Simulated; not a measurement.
# Is Al-Rh stack of (111) layers a stable metal?, part 2 of 3

Question: is the lattice of Al-Rh stack of (111) layers stable, and if so, what are its coupling constant and resistivity?

DFT PBEsol, scalar-relativistic, plane waves, PAW; PAW set soft_1.

So far: The starting structure; Rough relaxation; Relaxation.

**4. Relaxing tightly for phonons**

No force is left; the cell is relaxed once more with another smearing and tight thresholds.

input.yaml reads:

```yaml
crystal:
  lattice:
    - [2.7073435557, -2.9086e-06, 0.0]
    - [-1.3536692589, 2.3446297503, 0.0]
    - [0.0, 0.0, 28.1878614963]
  atoms:
    - { symbol: Al, position: [0.0, 0.0, 0.1996443072] }
    - { symbol: Rh, position: [0.3333333333, 0.6666666667, 0.2684270291] }
  periodic: [true, true, false]
kpoints:
  mp_grid: { grid: [12, 12, 1] }
hamiltonian:
  xc: pbesol
  pseudopotentials: { kind: paw, paw: { folder: soft_1 }, xc_functional: pbe }
scf:
  occupations: { method: methfessel_paxton, width: 0.2 }
output:
  forces: true
  stress: true
  eigenvalues: true
relax:
  adjacent_minimum: "off"
  f_tol: 0.001
  max_steps: 60
  cell: { stress_2d_tol: 0.002 }
```

Run with:

```sh
dft run input.yaml --threads 4 --pin off --max-ram 12288MiB --backend cpu --events-out ev --progress --plain --runs-dir out
```

Numbers of over 12 decimals in the logs are rounded to 6 here.

The log of the run:

```text
[the first part of the log is left out]
  E_xc         = -237.509479
  E_vxc        = -281.242736  (∫ρ·V_xc dr)
  E_paw        = -3998.160321  (= ΣΔE_a)
  E_vpaw       = -294.983772  (= ΣTr[D̂ρ^β])
  E_aug_tail   = 0.000147  (compensation charges beyond the density's cutoff)
  E_ewald      = 15311.459370
  E_core_change = 0.295340  (= ΣΔE_core)
  E_smearing   = -0.001896  (= −TS)
  E_closure    = -0.000000  (closes the sum)
  Σ components = -6862.815232   (vs F -6862.815232, Δ=0.00e0)
--- Forces (eV/Å), atoms counted from 1 ---
[...]
0.001756      -0.000000       0.000000
       -0.000000       0.001756       0.000000
        0.000000       0.000000       0.000000
  P = ½ c Tr σ = 0.0018 N/m
--- Band table (eV; the first three rows and the last of 19) ---
[...]
--- Relaxed structure (4 steps of the walk, 4 accepted, 1 SCFs on fresh bases) ---
[...]
cell:  # Å, volume = 179.2229 Å³
    - [2.709570, -2.911008520458491e-6, 0]
    - [-1.354783, 2.346558, 0]
    - [0, 0, 28.1878614963]
  atoms:
    - { symbol: Al, position: [0, -2.7755575615628914e-17, 0.199740] }
    - { symbol: Rh, position: [0.333333, 0.666667, 0.268331] }
```

It took 8.6 s on 4 threads of Arm Neoverse V1, shared host; peak memory 0.45 GiB.

Little changed from the start: no atom moved by 0.005 Å and no cell edge by 0.1 %.

**5. Phonons by linear response: q 2×2×1, k 6×6×1**

Couplings are defined for a stable lattice alone, so phonons come first.

input.yaml, the sections that differ from step 4:

```yaml
crystal:
  lattice:
    - [2.7095700878, -2.911e-06, 0.0]
    - [-1.3547825229, 2.3465579848, 0.0]
    - [0.0, 0.0, 28.1878614963]
  atoms:
    - { symbol: Al, position: [0.0, 0.0, 0.1997398737] }
    - { symbol: Rh, position: [0.3333333333, 0.6666666667, 0.2683314626] }
  periodic: [true, true, false]
kpoints:
  mp_grid: { grid: [6, 6, 1] }
output:
  eigenvalues: true
phonons:
  method: dfpt
  qmesh: [2, 2, 1]
  temperatures: { t_max: 1000, t_step: 50 }
  qpath:
    path:
      - [0.0, 0.0, 0.0]
      - [0.5, 0.0, 0.0]
      - [0.33333333, 0.33333333, 0.0]
      - [0.0, 0.0, 0.0]
    npoints: 10
# hamiltonian, scf: as in step 4
# relax: removed
```

The log of the run:

```text
[...]
Crystal: 2 atoms, lattice volume = 179.223 Å³
Basis set: ecut = 420 eV, 3545 PW (Γ), exchange–correlation on 40×40×384 points (8 copies of the dense FFT grid, shifted against one another)
Bands: 14, of which v1, the nominal top of the filled ones, is band 10 counted from 1 (9 counted from 0)
Symmetry: 6 space group operations
k-points: 7 of 36 (time reversal used)
[...]
SCF iter   1: F=—  HF=-6863.795560 eV  |F-HF|=—  |Δ(HF+E_count)|=         —  Δρ=3.92e-2  dr2=5.90e0  ethr=3.10e-3  ⟨swp⟩=13.3  Hψ=1048  notcnv=0
[...]
SCF iter  16: F=-6862.684477 eV  HF=-6862.684477 eV  |F-HF|=2.00e-11  |Δ(HF+E_count)|=   1.04e-9  S|Δr|=    0.00e0  Δρ=3.80e-8  dr2=3.47e-12  ethr=1.00e-12  ⟨swp⟩=13.9  Hψ=778  notcnv=0
SCF 1 converged in 16 iterations: F = -6862.684477 eV  dr2 = 3.47e-12
[...]
phonons: the bands overlap, so this run is a metal and interpolates without the dipole-dipole term. If the crystal is really an insulator or semiconductor, its LO-TO splitting is missing
NSCF: frozen V_eff on 7 k-points
WARN: eigensolver did not converge in 6 slots of this pass, the one above among them; of largest residual over every band (k=1): 1 band(s) unlocked (lowest unlocked band 13, counted from 0; max residual 1.12e-3 eV among the unlocked bands, 1.12e-3 eV over every band); of lowest unlocked band (k=0): band 13
[...]
DFPT response loops at q = (0, 0, 0) (fractional): preconditioner auto → none (partly filled bands, converged f_vac=0.768); β = 0.50; Broyden in place of MSR1
[...]
SCF converged after 16 iterations
Stability not checked: this state was not tested for a lower state beside it, because cold or Methfessel-Paxton smearing, or corrected tetrahedra, fill the levels in a way that the test cannot read (fill_not_monotonic; see scf.lower_state_search)
Free energy (F): -6862.684477 eV
[...]
Internal energy: -6862.658915 eV  (E = F + TS)
E sigma→0 (E₀):  -6862.678086 eV
Entropy (-TS):   -0.025562 eV (-12.781 meV/atom)
Fermi energy:    -4.924908 eV
[...]
--- Band table (eV; the first three rows and the last of 7) ---
  k-point 0: bands = [... 6 lower, -7.2755, -7.2421, -7.2421, -5.1731, -5.1731, -4.8209, -0.8811, 0.0875]
  k-point 1: bands = [... 6 lower, -7.6738, -6.8720, -6.5717, -6.5591, -5.3637, -3.2310, -0.1070, 0.8342]
  k-point 2: bands = [... 6 lower, -8.0222, -6.2809, -5.7672, -5.3478, -4.8890, -1.9505, -0.2125, 2.1336]
  k-point 6: bands = [... 6 lower, -7.6332, -7.2482, -7.2225, -3.9989, -3.6432, -2.2507, 1.6465, 2.2930]
--- Phonons (Γ-DFPT): 4 representative perturbations + reference (Σ response iterations 25) ---
  ASR residual: 8.553e-5 → 0.000e0 eV/Å²; symmetrization residual: 4.731e-6 eV/Å²
  ASR residual per site (eV/Å²): 1.25e-5 8.55e-5
  Γ frequencies (cm⁻¹): 0.00 0.00 0.00 144.71 144.71 296.85
--- Phonons (arbitrary-q DFPT): 2 irreducible q on the 2×2×1 mesh ---
  q = [0.0000, 0.0000, 0.0000] (star 1, of the zone-centre solve; hermiticity 9.39e-7, symmetrization 3.41e-7): -0.00 -0.00 0.00 144.71 144.71 296.85
  q = [0.0000, -0.5000, 0.0000] (star 3, 6 solved perturbations in 106 linear systems a pass and spin channel, the states on 20 of 36 k-point pairs; hermiticity 1.09e-6, symmetrization 5.63e-7): 52.32 113.80 131.38 246.33 257.49 390.57
  sum rule: each row above includes the acoustic sum rule's correction from the zone centre's row sums; it moved no ω² by more than (0.48 cm⁻¹)²
  mesh force constants: q→R imaginary residual 3.31e-17; ASR residual 8.553e-5 → 0.000e0 eV/Å²; symmetrization residual 6.217e-15 eV/Å²
  interpolated dispersion: 31 rows × 6 modes
  density of states and harmonic sums: on the 26×26×1 q-mesh, interpolated from the force constants of a 2×2×1 supercell (no non-analytic term)
  largest difference from the sums on the solved wave vectors: F 1.08e-1 eV, S 1.51e-4 and C_V 4.36e-5 eV/K
  zero-point energy: 0.066916 eV/cell   skipped modes (ω ≤ 0): 21, of them read as no rigid motion or as one in doubt: 18 (2.396e-1 modes/cell left out, lowest -29.88 cm⁻¹)   left out of the sums: 4.07e-2 of the cell's modes: C_V's classical limit lies that fraction below 3 k_B per atom; for a crystal, a wire or a layer, F and S can be off by more, and a phonons.interpolated_qmesh denser along its periods is the remedy for the sampling
```

Run time: 17 s. Hardware: 4 threads; peak memory 0.67 GiB.

In the SCF lines HF is the Harris–Foulkes energy and dr2 the Hartree energy of the density residual, in eV; the loop may stop once dr2 is under the threshold and the program's other checks hold. Hψ counts applications of the Hamiltonian.

Numbers from this step:

| Quantity | Value |
| --- | --- |
| share of imaginary modes in the plain interpolation between solved wavevectors | 0.0408 |
| highest frequency, solved or plainly interpolated | 390.6 cm⁻¹ |

Solved on the 2×2×1 mesh alone; all other wavevectors are interpolated. The phonon branches at the labelled points (cm⁻¹):

| point | branch 1 | branch 2 | branch 3 | branch 4 | branch 5 | branch 6 |
| --- | --- | --- | --- | --- | --- | --- |
| Γ | 0 | 0 | 0 | 145 | 145 | 297 |
| halfway | -13 | 87 | 95 | 201 | 274 | 299 |
| M | 52 | 114 | 131 | 246 | 258 | 391 |
| halfway | 71 | 111 | 129 | 255 | 284 | 378 |
| K | 98 | 103 | 123 | 253 | 339 | 348 |
| halfway | 26 | 86 | 110 | 227 | 271 | 314 |
| Γ | 0 | 0 | 0 | 145 | 145 | 297 |

The phonon branches as a text plot (rows in cm⁻¹):

```
    382 |               *************
    364 |                            ***   *******
    347 |             **                ***       **
    329 |           **                ***  **
    312 |                            *              **
    294 |***********                *        **       ***********
    277 |         ****            **           ***  **
    259 |       **    ******************************  ***
    242 |               *******                          **
    224 |     **    ****                            **
    207 |         **                                  ***
    189 |   **  **                                         **
    172 |     **                                         **
    154 | ****                                             *****
    137 |*                **********                            *
    119 |             ******************************
    102 |         ********          *********************
     84 |       ****                ****   ****     **   **
     67 |     ****              ****           ***    *****
     49 |   **          ********                  **       **
     32 | **          **                            **       ***
     14 | **        **
     -3 |*                                                      *
    -21 | **********                                  **********
         Γ                   M           K                      Γ
```

Lowest modes at the softest wavevector of the mesh. The modes at q = (0.000, 0.500, 0.000) (shares of kinetic energy by element, %):

| mode | frequency (cm⁻¹) | Al % | Rh % |
| --- | --- | --- | --- |
| 1 | 52.3 | 13 | 87 |
| 2 | 113.8 | 4 | 96 |
| 3 | 131.4 | 5 | 95 |
| 4 | 246.3 | 95 | 5 |
| 5 | 257.5 | 87 | 13 |
| 6 | 390.6 | 96 | 4 |

Displacements in mode 1 (52.3 cm⁻¹), the largest set to 1, in the home cell:
```
Al1  0.00  0.12 -0.86
Rh2  0.00 -1.00  0.58
```

Displacements in mode 6 (390.6 cm⁻¹), the largest set to 1, in the home cell:
```
Al1  0.00  1.00  0.01
Rh2  0.00 -0.03 -0.10
```

Among the solved wavevectors the lowest mode, translations apart, is 52.3 cm⁻¹, so these are real on this k mesh.

**6. Lattice stability: q 3×3×1, k 9×9×1**

The interpolated branches dip below zero between the solved wavevectors, so the phonons are repeated with another q and k mesh.

Changes to input.yaml since step 5:

```diff
@@ -10,3 +10,3 @@
 kpoints:
-  mp_grid: { grid: [6, 6, 1] }
+  mp_grid: { grid: [9, 9, 1] }
 hamiltonian:
@@ -20,3 +20,3 @@
   method: dfpt
-  qmesh: [2, 2, 1]
+  qmesh: [3, 3, 1]
   temperatures: { t_max: 1000, t_step: 50 }
```

The log of the run:

```text
[...]
Crystal: 2 atoms, lattice volume = 179.223 Å³
Basis set: ecut = 420 eV, 3545 PW (Γ), exchange–correlation on 40×40×384 points (8 copies of the dense FFT grid, shifted against one another)
Bands: 14, of which v1, the nominal top of the filled ones, is band 10 counted from 1 (9 counted from 0)
Symmetry: 6 space group operations
k-points: 12 of 81 (time reversal used)
[...]
SCF iter   1: F=—  HF=-6863.874869 eV  |F-HF|=—  |Δ(HF+E_count)|=         —  Δρ=3.67e-2  dr2=4.97e0  ethr=3.10e-3  ⟨swp⟩=13.3  Hψ=1797  notcnv=0
[...]
SCF iter  12: F=-6862.789609 eV  HF=-6862.789609 eV  |F-HF|=1.65e-10  |Δ(HF+E_count)|=   1.66e-9  S|Δr|=    0.00e0  Δρ=4.22e-8  dr2=4.23e-12  ethr=1.00e-12  ⟨swp⟩=16.2  Hψ=1591  notcnv=0
SCF 1 converged in 12 iterations: F = -6862.789609 eV  dr2 = 4.23e-12
[...]
SCF converged after 12 iterations
[...]
Free energy (F): -6862.789609 eV
[...]
Internal energy: -6862.783083 eV  (E = F + TS)
E sigma→0 (E₀):  -6862.787978 eV
Entropy (-TS):   -0.006526 eV (-3.263 meV/atom)
Fermi energy:    -4.837048 eV
Step filling:    the computed levels leave a gap of 0.0417 eV = 0.2 smearing widths at the electron count; against every level under it full and every level over it empty, smearing changes F+E_penalty+E_count by -6.039 meV and its σ→0 estimate by -4.408 meV
[...]
--- Band table (eV; the first three rows and the last of 12) ---
  k-point 0: bands = [... 6 lower, -7.3111, -7.1681, -7.1681, -5.1389, -5.1389, -4.8217, -0.9471, 0.1030]
  k-point 1: bands = [... 6 lower, -7.4114, -7.1181, -6.8556, -6.0792, -5.2300, -3.8320, -0.5913, 0.4309]
  k-point 2: bands = [... 6 lower, -7.6815, -6.9493, -6.5184, -6.0100, -5.4381, -2.6100, 0.3887, 1.3825]
  k-point 11: bands = [... 6 lower, -7.6582, -7.1875, -7.1656, -4.0620, -3.6786, -2.3324, 1.6393, 2.2549]
[...]
ASR residual: 1.048e-4 → 0.000e0 eV/Å²; symmetrization residual: 3.786e-6 eV/Å²
  ASR residual per site (eV/Å²): 3.67e-6 1.05e-4
  Γ frequencies (cm⁻¹): 0.00 0.00 0.00 145.52 145.52 302.64
--- Phonons (arbitrary-q DFPT): 3 irreducible q on the 3×3×1 mesh ---
[...]
interpolated dispersion: 31 rows × 6 modes
[...]
```

Elapsed: 58 s, on 4 threads; peak memory 0.88 GiB; 3.8 min of CPU time.

Numbers from this step:

* zero point energy: 0.07161 eV/cell
* share of imaginary modes in the plain interpolation between solved wavevectors: 0.0068
* highest frequency, solved or plainly interpolated: 391.4 cm⁻¹

Solved on the 3×3×1 mesh alone; all other wavevectors are interpolated. The phonon branches at the labelled points (cm⁻¹):

| point | branch 1 | branch 2 | branch 3 | branch 4 | branch 5 | branch 6 |
| --- | --- | --- | --- | --- | --- | --- |
| Γ | 0 | 0 | 0 | 146 | 146 | 303 |
| halfway | 61 | 120 | 138 | 206 | 267 | 318 |
| M | 110 | 114 | 153 | 243 | 267 | 391 |
| halfway | 85 | 98 | 139 | 259 | 277 | 377 |
| K | 48 | 50 | 140 | 257 | 312 | 355 |
| halfway | 73 | 125 | 137 | 227 | 270 | 329 |
| Γ | 0 | 0 | 0 | 146 | 146 | 303 |

The phonon branches as a text plot (rows in cm⁻¹):

```
    383 |               ************
    366 |             **            ****   *******
    349 |                               ***       **
    332 |           **                              **
    315 |       ****                    ***           ***
    298 |*******                     ***   **            ********
    280 |           ****           **        **
    263 |         **    *********************************
    246 |       **        ********                **
    229 |             ****                          **   **
    212 |     **  ****                                ***
    195 |       **                                         **
    178 |   ****                                         **
    161 | ****              **                             *****
    144 |***      **********  ***************       **       ****
    127 |       **********                   ************
    110 |     ****      ***********            ***    *****
     93 |     **      **          ***        *******     ****
     76 |   **      **              **       **     **     **
     59 |   **    **                 ********         ***    ***
     42 | **    **                      ***                  ***
     24 | **  **                                         **
      7 |*                                                 **   *
    -10 | ****                                               ***
         Γ                   M           K                      Γ
```

Lowest modes at the softest wavevector of the mesh. Modes at q = (-0.333, -0.333, 0.000), with each element's share of the kinetic energy:

| mode | frequency (cm⁻¹) | Al % | Rh % |
| --- | --- | --- | --- |
| 1 | 47.7 | 2 | 98 |
| 2 | 50.5 | 10 | 90 |
| 3 | 139.6 | 5 | 95 |
| 4 | 257.4 | 90 | 10 |
| 5 | 311.8 | 98 | 2 |
| 6 | 354.6 | 95 | 5 |

Displacements in mode 1 (47.7 cm⁻¹), the largest set to 1, in the home cell (x, y, z of the real part, then of the imaginary part):
```
Al1  0.15 -0.26  0.00  0.26  0.15  0.00
Rh2 -0.50 -0.87  0.00 -0.87  0.50  0.00
```

Displacements in mode 4 (257.4 cm⁻¹), the largest set to 1, in the home cell (x, y, z of the real part, then of the imaginary part):
```
Al1  0.00  0.00  1.00  0.00  0.00  0.00
Rh2  0.00 -0.12  0.00  0.12  0.00  0.00
```

The modes has structure finer than the step of the table below, so its rows give means over 10 cm⁻¹, whole bins alone (the curve runs from -28.2 to 412 cm⁻¹). Peaks (cm⁻¹: height): Al 271.0: 0.0545, 304.2: 0.0180, 362.4: 0.0206; Rh 93.7: 0.0321, 124.2: 0.0388, 138.0: 0.0444, 271.0: 0.0109.

Phonopy on the run's constants, 21x21x1 mesh, Gaussian sigma 3.1 cm⁻¹. Table of modes by wavenumber; means over each step; values in 1/cm⁻¹/cell:

| wavenumber (cm⁻¹) | Al | Rh |
| --- | --- | --- |
| -20 | 4.1e-4 | 0.00154 |
| -10 | 4.3e-4 | 0.00165 |
| 0 | 1.4e-4 | 5.1e-4 |
| 10 | 3.5e-4 | 0.00133 |
| 20 | 5.0e-4 | 0.00188 |
| 30 | 9.7e-4 | 0.00369 |
| 40 | 9.5e-4 | 0.00392 |
| 50 | 0.00138 | 0.00765 |
| 60 | 0.00183 | 0.0109 |
| 70 | 0.00190 | 0.0115 |
| 80 | 0.00276 | 0.0178 |
| 90 | 0.00368 | 0.0229 |
| 100 | 0.00468 | 0.0285 |
| 110 | 0.00403 | 0.0310 |
| 120 | 0.00267 | 0.0344 |
| 130 | 0.00184 | 0.0320 |
| 140 | 0.00230 | 0.0380 |
| 150 | 0.00339 | 0.0189 |
| 160 | 0.00272 | 0.00165 |
| 170 | 0.00406 | 7.6e-4 |
| 180 | 0.00418 | 7.0e-4 |
| 190 | 0.00405 | 5.5e-4 |
| 200 | 0.00619 | 7.2e-4 |
| 210 | 0.00687 | 6.7e-4 |
| 220 | 0.00766 | 5.8e-4 |
| 230 | 0.0106 | 7.0e-4 |
| 240 | 0.0163 | 9.2e-4 |
| 250 | 0.0180 | 0.00114 |
| 260 | 0.0283 | 0.00357 |
| 270 | 0.0427 | 0.00828 |
| 280 | 0.0134 | 0.00191 |
| 290 | 0.00459 | 2.1e-4 |
| 300 | 0.0115 | 0.00233 |
| 310 | 0.0106 | 0.00231 |
| 320 | 0.00489 | 9.0e-4 |
| 330 | 0.00505 | 6.5e-4 |
| 340 | 0.00523 | 5.0e-4 |
| 350 | 0.00766 | 5.6e-4 |
| 360 | 0.0169 | 9.4e-4 |
| 370 | 0.0155 | 7.4e-4 |
| 380 | 0.0118 | 4.8e-4 |
| 390 | 0.00658 | 2.4e-4 |
| 400 | 3.1e-4 | 8.9e-6 |

No LO-TO term; unit eigenvectors of the mass-weighted matrix. Modes at Γ, with each element's share of the kinetic energy:

| mode | frequency (cm⁻¹) | symmetry | Al % | Rh % |
| --- | --- | --- | --- | --- |
| 1 | 0.0 | unnamed | 21 | 79 |
| 2 | 0.0 | unnamed | 21 | 79 |
| 3 | 0.0 | unnamed | 21 | 79 |
| 4 | 145.5 | E | 79 | 21 |
| 5 | 145.5 | E | 79 | 21 |
| 6 | 302.6 | A1 | 79 | 21 |

Displacements in mode 4 (145.5 cm⁻¹), the largest set to 1:
```
Al1  1.00  0.00  0.00
Rh2 -0.26  0.00  0.00
```

Displacements in mode 6 (302.6 cm⁻¹), the largest set to 1:
```
Al1  0.00  0.00  1.00
Rh2  0.00  0.00 -0.26
```

Among the solved wavevectors the lowest mode, translations apart, is 47.7 cm⁻¹, so these are real on this k mesh.

(Part 2 of 3 ends here.)

[Logs are printed without paths, hosts, clocks, repeated set-up lines and the standing remarks that a program may print on its own settings, such as how far it seeks lower states.]

[Hosts, paths, dates, database ids (printed as entryN), source tags and the programs' standing remarks are cut or masked in the printed files.]
